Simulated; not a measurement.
# Cr(100) / 3 layers LiH / Cr(100) under bias, part 2 of 2

Aim: the current through Cr(100) / 3 layers LiH / Cr(100) against voltage, with the density solved under bias.

unnamed code; plane-wave DFT, PBE+D3(BJ), PAW files; relaxation of a short slab with its lowest layers held; PAW set soft_1 (the session's first sound run).

So far. Step 2 (Relaxation of a short slab): One spacing between layers goes from 1.44 Å at the start to 1.12 Å. The largest force component on a free atom ends at 0.0032 eV/Å, under the tolerance of 0.03, after 9 steps.

**3. Current against voltage**

Bulk layers are now laid under and over the relaxed middle, so that the leads repeat exactly. The density is solved on a 7×7 mesh with one point along the slab's normal, since vacuum closes the cell; the transmission takes a finer 18×18 mesh, because tunnelling weighs small parts of the zone. The current is taken at 300 K, and the energy step of 0.036 eV resolves that Fermi function; the density is filled with the wider smearing of 0.1 eV, which the coarser mesh needs. The outer part of each lead acts as a reservoir.

6

This step: plane-wave DFT, PBE, PAW files; density and current solved under bias between two reservoirs (Landauer), middle relaxed in a short slab, bulk layers laid on; PAW set soft_1.

System of this step: Cr(100) / 3 layers LiH / Cr(100). The cell holds 37 atoms: 31 Cr, 3 H and 3 Li. Its edges and angles: a = 2.884 Å, b = 2.884 Å, c = 62.604 Å, α = 90.0°, β = 90.0°, γ = 90.0°. It derives from LiH and Cr. Regions: left lead, 16 atoms (16 Cr); barrier, 6 atoms (3 H and 3 Li); right lead, 15 atoms (15 Cr). Vacuum lies along c.

The input, input.yaml:

```yaml
crystal:
  lattice:
    - [2.8839, 0.0, 0.0]
    - [0.0, 2.8839, 0.0]
    - [0.0, 0.0, 62.6039806398]
  atoms:
    - { symbol: Cr, position: [0.5, 0.5, 0.1118139762] }
    - { symbol: Cr, position: [0.0, 0.0, 0.1348468566] }
    - { symbol: Cr, position: [0.5, 0.5, 0.157879737] }
    - { symbol: Cr, position: [0.0, 0.0, 0.1809126174] }
    - { symbol: Cr, position: [0.5, 0.5, 0.2039454979] }
    - { symbol: Cr, position: [0.0, 0.0, 0.2269783783] }
    - { symbol: Cr, position: [0.5, 0.5, 0.2500112587] }
    - { symbol: Cr, position: [0.0, 0.0, 0.2730441391] }
    - { symbol: Cr, position: [0.5, 0.5, 0.2960770196] }
    - { symbol: Cr, position: [0.0, 0.0, 0.3191099] }
    - { symbol: Cr, position: [0.5, 0.5, 0.3421427804] }
    - { symbol: Cr, position: [0.0, 0.0, 0.3651756608] }
    - { symbol: Cr, position: [0.5, 0.5, 0.3882085412] }
    - { symbol: Cr, position: [0.0, 0.0, 0.4112414217] }
    - { symbol: Cr, position: [0.5, 0.5, 0.4348116083] }
    - { symbol: Cr, position: [0.0, 0.0, 0.4541191996] }
    - { symbol: H, position: [0.0, 0.0, 0.482406962] }
    - { symbol: Li, position: [0.5, 0.5, 0.4823064189] }
    - { symbol: H, position: [0.5, 0.5, 0.5124243645] }
    - { symbol: Li, position: [0.0, 0.0, 0.5124588897] }
    - { symbol: H, position: [0.0, 0.0, 0.5425105464] }
    - { symbol: Li, position: [0.5, 0.5, 0.5425242641] }
    - { symbol: Cr, position: [0.0, 0.0, 0.5708441237] }
    - { symbol: Cr, position: [0.5, 0.5, 0.5887585783] }
    - { symbol: Cr, position: [0.0, 0.0, 0.6117914588] }
    - { symbol: Cr, position: [0.5, 0.5, 0.6348243392] }
    - { symbol: Cr, position: [0.0, 0.0, 0.6578572196] }
    - { symbol: Cr, position: [0.5, 0.5, 0.6808901] }
    - { symbol: Cr, position: [0.0, 0.0, 0.7039229804] }
    - { symbol: Cr, position: [0.5, 0.5, 0.7269558609] }
    - { symbol: Cr, position: [0.0, 0.0, 0.7499887413] }
    - { symbol: Cr, position: [0.5, 0.5, 0.7730216217] }
    - { symbol: Cr, position: [0.0, 0.0, 0.7960545021] }
    - { symbol: Cr, position: [0.5, 0.5, 0.8190873826] }
    - { symbol: Cr, position: [0.0, 0.0, 0.842120263] }
    - { symbol: Cr, position: [0.5, 0.5, 0.8651531434] }
    - { symbol: Cr, position: [0.0, 0.0, 0.8881860238] }
kpoints:
  mp_grid: { grid: [7, 7, 1] }
hamiltonian:
  xc: pbe
  pseudopotentials: { kind: paw, paw: { folder: soft_1 } }
scf:
  occupations: { method: fermi_dirac, width: 0.1 }
  max_iter: 80
output:
  current_voltage:
    leads: [[5, 7], [30, 32]]
    bias: [0.25, 0.5, 1.0]
    kmesh: [18, 18]
    de: 0.036
    electrode_ends: [15, 22]
  write_potential: true
  write_density: true
  volumetric_format: npy
  elf: true
```

The run is started by

```
dft run input.yaml --threads 4 --pin off --max-ram 15360MiB --backend cpu --events-out ev --progress --plain --runs-dir out
```

Numbers of over 12 decimals in the logs are rounded to 6 here.

The program printed:

```text
[...]
Crystal: 37 atoms, lattice volume = 520.670 Å³
Basis set: ecut = 420 eV, 10125 PW (Γ)
Bands: 268, of which v1, the nominal top of the filled ones, is band 223 counted from 1 (222 counted from 0)
Symmetry: 8 space group operations
[...]
k-points: 10 of 49
[...]
SCF iter   1: F=—  HF=-105429.664146 eV  |F-HF|=—  |Δ(HF+E_count)|=         —  Δρ=2.26e-1  dr2=2.30e3  ethr=3.10e-3  ⟨swp⟩=9.8  Hψ=12385  notcnv=0
[...]
SCF iter  18: F=-105367.989815 eV  HF=-105367.989815 eV  |F-HF|=9.79e-9  |Δ(HF+E_count)|=   1.68e-8  Δρ=9.04e-7  dr2=1.44e-8  ethr=2.24e-11  ⟨swp⟩=14.4  Hψ=9096  notcnv=0
SCF 1 converged in 18 iterations: F = -105367.989815 eV  dr2 = 1.44e-8
[...]
bias +0 V, iteration  1: dr2 2.00e-2 eV, mean Fermi level 12.7481 eV
bias +0 V, iteration  2: dr2 6.17e-3 eV, mean Fermi level 12.7516 eV
bias +0 V, iteration  3: dr2 1.41e-3 eV, mean Fermi level 12.7496 eV
bias +0 V, iteration  4: dr2 3.45e-4 eV, mean Fermi level 12.7498 eV
bias +0 V, iteration  5: dr2 5.64e-5 eV, mean Fermi level 12.7501 eV
bias +0 V, iteration  6: dr2 4.13e-6 eV, mean Fermi level 12.7503 eV
bias +0 V, iteration  7: dr2 6.60e-7 eV, mean Fermi level 12.7503 eV
bias +0 V, iteration  8: dr2 9.70e-8 eV, mean Fermi level 12.7504 eV
bias +0.25 V, iteration  1: dr2 3.11e2 eV, mean Fermi level 12.7457 eV
bias +0.25 V, iteration  2: dr2 8.13e1 eV, mean Fermi level 12.7481 eV
bias +0.25 V, iteration  3: dr2 8.45e-1 eV, mean Fermi level 12.7444 eV
bias +0.25 V, iteration  4: dr2 7.03e-3 eV, mean Fermi level 12.7481 eV
bias +0.25 V, iteration  5: dr2 1.95e-3 eV, mean Fermi level 12.7477 eV
bias +0.25 V, iteration  6: dr2 6.34e-4 eV, mean Fermi level 12.7477 eV
bias +0.25 V, iteration  7: dr2 1.72e-4 eV, mean Fermi level 12.7477 eV
bias +0.25 V, iteration  8: dr2 3.47e-5 eV, mean Fermi level 12.7477 eV
bias +0.25 V, iteration  9: dr2 4.15e-6 eV, mean Fermi level 12.7477 eV
bias +0.25 V, iteration 10: dr2 5.26e-7 eV, mean Fermi level 12.7477 eV
bias +0.25 V, iteration 11: dr2 1.88e-7 eV, mean Fermi level 12.7477 eV
bias +0.25 V, iteration 12: dr2 2.19e-8 eV, mean Fermi level 12.7477 eV
bias +0.5 V, iteration  1: dr2 2.43e-3 eV, mean Fermi level 12.7452 eV
bias +0.5 V, iteration  2: dr2 6.42e-4 eV, mean Fermi level 12.7449 eV
bias +0.5 V, iteration  3: dr2 5.01e-5 eV, mean Fermi level 12.7447 eV
bias +0.5 V, iteration  4: dr2 7.63e-6 eV, mean Fermi level 12.7447 eV
bias +0.5 V, iteration  5: dr2 3.26e-6 eV, mean Fermi level 12.7446 eV
bias +0.5 V, iteration  6: dr2 1.19e-6 eV, mean Fermi level 12.7446 eV
bias +0.5 V, iteration  7: dr2 1.69e-7 eV, mean Fermi level 12.7446 eV
bias +0.5 V, iteration  8: dr2 2.88e-8 eV, mean Fermi level 12.7446 eV
bias +1 V, iteration  1: dr2 6.88e-3 eV, mean Fermi level 12.7386 eV
bias +1 V, iteration  2: dr2 1.86e-3 eV, mean Fermi level 12.7380 eV
bias +1 V, iteration  3: dr2 6.79e-5 eV, mean Fermi level 12.7378 eV
bias +1 V, iteration  4: dr2 2.12e-5 eV, mean Fermi level 12.7376 eV
bias +1 V, iteration  5: dr2 6.34e-6 eV, mean Fermi level 12.7376 eV
bias +1 V, iteration  6: dr2 4.80e-6 eV, mean Fermi level 12.7376 eV
bias +1 V, iteration  7: dr2 5.03e-7 eV, mean Fermi level 12.7376 eV
bias +1 V, iteration  8: dr2 1.59e-7 eV, mean Fermi level 12.7376 eV
bias +1 V, iteration  9: dr2 3.30e-8 eV, mean Fermi level 12.7376 eV
transmission: 189 of 1815 steps passed
transmission: 363 of 1815 steps passed
[...]
transmission: 1815 of 1815 steps passed
[...]
SCF converged after 18 iterations
Free energy (F): -105367.989815 eV
[...]
Internal energy: -105366.892514 eV  (E = F + TS)
E sigma→0 (E₀):  -105367.441164 eV
Entropy (-TS):   -1.097302 eV (-29.657 meV/atom)
Fermi energy:    12.748978 eV
[...]
--- Band table (eV; the first three rows and the last of 10) ---
  k-point 0: bands = [... 219 lower, 12.4564, 12.4784, 12.5394, 12.5663, 12.5663, 12.5710, 12.5714, 12.6610, ... 41 higher]
  k-point 1: bands = [... 219 lower, 12.6847, 12.7356, 12.7571, 12.7577, 12.7635, 12.8468, 12.8495, 12.8621, ... 41 higher]
  k-point 2: bands = [... 219 lower, 12.5396, 12.6078, 12.6651, 12.7958, 12.8770, 12.8887, 12.9194, 13.0055, ... 41 higher]
  k-point 9: bands = [... 219 lower, 12.9170, 13.0887, 13.2707, 13.3730, 13.6595, 13.6597, 13.6606, 13.6609, ... 41 higher]
--- Current–voltage curve ---
  leads      : [5, 7] from 7.00 to 25.75 and [30, 32] from 36.86 to 55.60 Å, reservoirs outside 18.93 and 43.68
  electrodes : end at 28.43 and 35.74 Å
  density    : 533 bands, filled at a thermal energy of 1.000e-1 eV; current at 300 K
  bias (V)   current (A)   every other point   every other energy   edges, levels   drop (V)   electrons moved   misfit (meV)   iterations
        +0      0.0000e0            0.0000e0             0.0000e0        0.0000e0     +0.000            0.00e0           67.5   8
     +0.25     5.9600e-8           5.9342e-8            5.9749e-8       3.2750e-9     +0.248           3.23e-3           67.2   12
      +0.5     1.1156e-7           8.4177e-8            1.1156e-7       1.6372e-8     +0.495           6.52e-3           66.9   8
        +1     2.2725e-7           1.6539e-7            2.2825e-7       1.6547e-8     +0.994           1.31e-2           66.0   9
  At 0 V the conductance is 3.5591e-7 S, 4.2793e12 S/m².
```

Elapsed: 32 min, on 4 threads of Arm Neoverse V1, shared host; peak memory 6.5 GiB.

Numbers from this step:

- free energy: -105367.9898 eV
- energy at zero smearing: -105367.4412 eV
- Fermi energy: 12.75 eV
- conductance at 0 V: 4.28e12 S/m²
- conductance at 0 V per cell: 0.004593 G₀
- current at 0.25 V: 5.96e-8 A
- voltage drop at 0.25 V: 0.2484 V
- current at 0.5 V: 1.12e-7 A
- voltage drop at 0.5 V: 0.4948 V
- current at 1 V: 2.27e-7 A
- voltage drop at 1 V: 0.9937 V
- cell area: 8.317 Å²
- I/V at the lowest positive bias, per cell: 0.003077 G₀

Cell area 8.317 Å². Table of current through one cell, I by bias:

| bias (V) | current through one cell, I (nA) |
| --- | --- |
| 0.000 | 0 |
| 0.250 | 59.6 |
| 0.500 | 112 |
| 1.000 | 227 |

Curves for up to five of the biases; the window between the two Fermi levels is ±V/2. Table of transmission per spin, zone mean by energy, zero at the mean Fermi level; read off at these points:

```csv
energy (eV),0 V,0.25 V,0.5 V,1 V
-0.792,-,-,-,0.00114
-0.684,-,-,-,0.00258
-0.576,-,-,-,0.00321
-0.468,-,-,0.00111,0.00202
-0.324,-,0.00153,0.00123,9.1e-4
-0.252,0.0189,0.00172,0.00114,0.00111
-0.216,0.00287,0.00150,0.00125,0.00115
-0.144,0.0114,0.00139,0.00136,0.00121
-0.108,0.00515,0.00152,0.00137,0.00125
-0.036,0.0101,0.00286,0.00139,0.00137
0.000,0.00312,0.00416,0.00157,0.00144
0.108,0.00322,0.00299,0.00690,9.0e-4
0.216,0.00365,0.00388,0.00446,0.00168
0.324,-,0.00539,0.00458,0.00470
0.468,-,-,0.00559,0.00676
0.576,-,-,-,0.00655
0.684,-,-,-,0.00840
0.792,-,-,-,0.00850
```

The open channels of the leads at 0 V, zone mean by energy, zero at the Fermi level:

| energy (eV) | channels left | channels right |
| --- | --- | --- |
| -0.288 | 1.19 | 1.22 |
| -0.252 | 1.22 | 1.22 |
| -0.216 | 1.19 | 1.22 |
| -0.180 | 1.23 | 1.22 |
| -0.144 | 1.23 | 1.23 |
| -0.108 | 1.31 | 1.30 |
| -0.072 | 1.43 | 1.40 |
| -0.036 | 1.34 | 1.36 |
| 0.000 | 1.29 | 1.31 |
| 0.036 | 1.34 | 1.29 |
| 0.072 | 1.33 | 1.36 |
| 0.108 | 1.33 | 1.38 |
| 0.144 | 1.34 | 1.34 |
| 0.180 | 1.33 | 1.30 |
| 0.216 | 1.55 | 1.55 |
| 0.252 | 1.62 | 1.60 |
| 0.288 | 1.70 | 1.62 |

Hartree potential energy less that at 0 V, planar mean against z:

```
z (Å)  0.25 V (eV)  0.5 V (eV)  1 V (eV)
    0      -0.0037    -0.00759   -0.0141
    2       0.0473      0.0944     0.190
    4       0.0970       0.194     0.388
    6        0.125       0.249     0.497
    8        0.122       0.244     0.487
   10        0.122       0.244     0.487
   12        0.122       0.244     0.487
   14        0.122       0.244     0.487
   16        0.122       0.243     0.485
   18        0.122       0.242     0.485
   20        0.122       0.241     0.486
   22        0.122       0.241     0.485
   24        0.121       0.241     0.484
   26        0.121       0.243     0.485
   28        0.122       0.245     0.488
   30       0.0950       0.197     0.399
   32     -0.00725    -0.00379   -3.2e-4
   34       -0.102      -0.201    -0.404
   36       -0.128      -0.256    -0.515
   38       -0.127      -0.255    -0.512
   40       -0.127      -0.254    -0.510
   42       -0.127      -0.254    -0.510
   44       -0.126      -0.252    -0.507
   46       -0.126      -0.253    -0.508
   48       -0.127      -0.255    -0.511
   50       -0.128      -0.256    -0.513
   52       -0.127      -0.256    -0.514
   54       -0.128      -0.256    -0.514
   56       -0.128      -0.257    -0.515
   58       -0.117      -0.233    -0.467
   60      -0.0698      -0.140    -0.279
   62      -0.0191     -0.0384   -0.0758
```

Electrostatic potential energy in the ca plane at fractional y = 0.000, with atoms of Cr and H and Li within 0.2 Å of it. With pseudopotentials it is smooth inside the atoms' cores, unlike the true potential.

Ten even steps from '0' (-21 eV) to '9' (14 eV), each cell a mean:
```
99601106995010179711105844885104895376011058
99841148997311589851137999998668999998411489
99987789999877899987789999999999999999877899
99999999999999999999999999999999999999999999
99998899999988999998899999999999999999988999
99863369998634799974368999999878999999643689
99710017996100279820016877997326998787200169
99502205994021069602204711884003883065022058
```
Columns run along c (16.0 Å, from fractional 0.34 to 0.60 of the cell; values clipped at the 3rd and 97th percentile), rows up along a (2.9 Å). Atoms in or near the plane, at fractional coordinates: Cr at (0.37, 0.00), Cr at (0.41, 0.00), Cr at (0.45, 0.00), H at (0.48, 0.00), Li at (0.51, 0.00), H at (0.54, 0.00), Cr at (0.57, 0.00).

Valence density in the ca plane at fractional y = 0.000, with atoms of Cr and H and Li within 0.2 Å of it. It is the smooth field of the valence electrons, not physical close to the nuclei.

Ten steps, logarithmic in the rise over the least value, from '0' (0 e/Å³) to '9' (19 e/Å³), each cell a mean:
```
58973112589731237985223210365102332379852236
35642111356421124653111100021001111246532124
12221111122211112221000000000000000112221112
11111111111111111111000000000000000011111111
11111111111111111111000000000000000011211111
23432111234321123432111000000000111124322122
47763112478631236874222210253001222267742225
69984112699742248995234310476212442479962237
```
Columns run along c (16.0 Å, from fractional 0.35 to 0.61 of the cell), rows up along a (2.9 Å). Atoms in or near the plane, at fractional coordinates: Cr at (0.37, 0.00), Cr at (0.41, 0.00), Cr at (0.45, 0.00), H at (0.48, 0.00), Li at (0.51, 0.00), H at (0.54, 0.00), Cr at (0.57, 0.00).

ELF in the ca plane at fractional y = 0.000, with atoms of Cr and H and Li within 0.2 Å of it. It is the smooth field of the valence electrons, not physical close to the nuclei.

Ten even steps from '0' (0.32 × 1e-1) to '9' (9.99 × 1e-1), each cell a mean:
```
37751231377512215763299981285049995157731314
13321342233213322331279850000038984123323422
21113444211134432111235420000013442111124431
43344444433344444333221100000000122333444443
32224444321234443222222210000001222222234432
11112443111124421211257730000026763112223421
25641241256413314652289971042049995146522313
37861131378622226873299981497059995258831225
```
Columns run along c (16.0 Å, from fractional 0.35 to 0.61 of the cell), rows up along a (2.9 Å). Atoms in or near the plane, at fractional coordinates: Cr at (0.37, 0.00), Cr at (0.41, 0.00), Cr at (0.45, 0.00), H at (0.48, 0.00), Li at (0.51, 0.00), H at (0.54, 0.00), Cr at (0.57, 0.00).

The biased cycles converged, and the potential of a lead differs from one period to the next by at most 68 meV, more than the few hundredths of an eV wanted.

By hand: at 1 V the transmission averages 0.00254 per spin between −V/2 and V/2, so I ≈ G0 T V = 7.748×10⁻⁵ S × 0.00254 × 1 V = 2.0e-7 A, against 2.3e-7 A from the program's sum. The plain mean is rough: it gives the window sharp edges and knows nothing of levels between the steps.

**4. Slope of the curve**

o

This step: plane-wave DFT, PBE, PAW files; density and current solved under bias between two reservoirs (Landauer), differences of the sweep; PAW set soft_1.

dI/dV by differences against bias:

```
bias (V)  dI/dV by differences (G0 a cell)
   0.125                           0.00308
   0.375                           0.00268
   0.750                           0.00299
```

**5. Summary of results**

```yaml
conductance_at_0_v: 4.3e12 S/m²
current_density_at_0p25_v: 7.17e11 A/m²
current_density_at_0p5_v: 1.34e12 A/m²
current_density_at_1_v: 2.73e12 A/m²
voltage_drop_at_1_v: 0.994 V
```

**Reading.** The junction passes 2.7e12 A/m² at 1 V and has a conductance of 4.3e12 S/m² at 0 V. With 0.0046 G0 per surface cell the junction is in the tunnelling regime. 99.4 % of the bias falls between the cuts in the two leads at 1 V, the rest at the reservoirs. I/V changes by a factor of 0.95 from 0.25 to 1 V: the curve is close to linear between these voltages. The conductance at 0 V is 1.5 times I/V at 0.25 V: the 0 V transmission averaged over ±0.125 eV is 0.0045; the step from there to 0.0031 is the change of the transmission under bias. Inside the window of the last bias the transmission varies by a factor of 12, so the current hangs on where the levels lie against the Fermi energies. The leads' potential fails to repeat by up to 68 meV, more than the few hundredths of an eV wanted. On every other k-point the current differs by up to 27 % (at 1 V), so the mesh isn't converged. A semilocal functional makes the barrier's gap too small, which is expected to leave the current too high. The runs have no spin polarisation, although Cr can order magnetically, which would change the channels. The LiH is strained by -0.11 % in plane.

[Logs are printed without paths, hosts, clocks, repeated set-up lines and the standing remarks that a program may print on its own settings, such as how far it seeks lower states.]

[Hosts, paths, dates, database ids (printed as entryN), source tags and the programs' standing remarks are cut or masked in the printed files.]
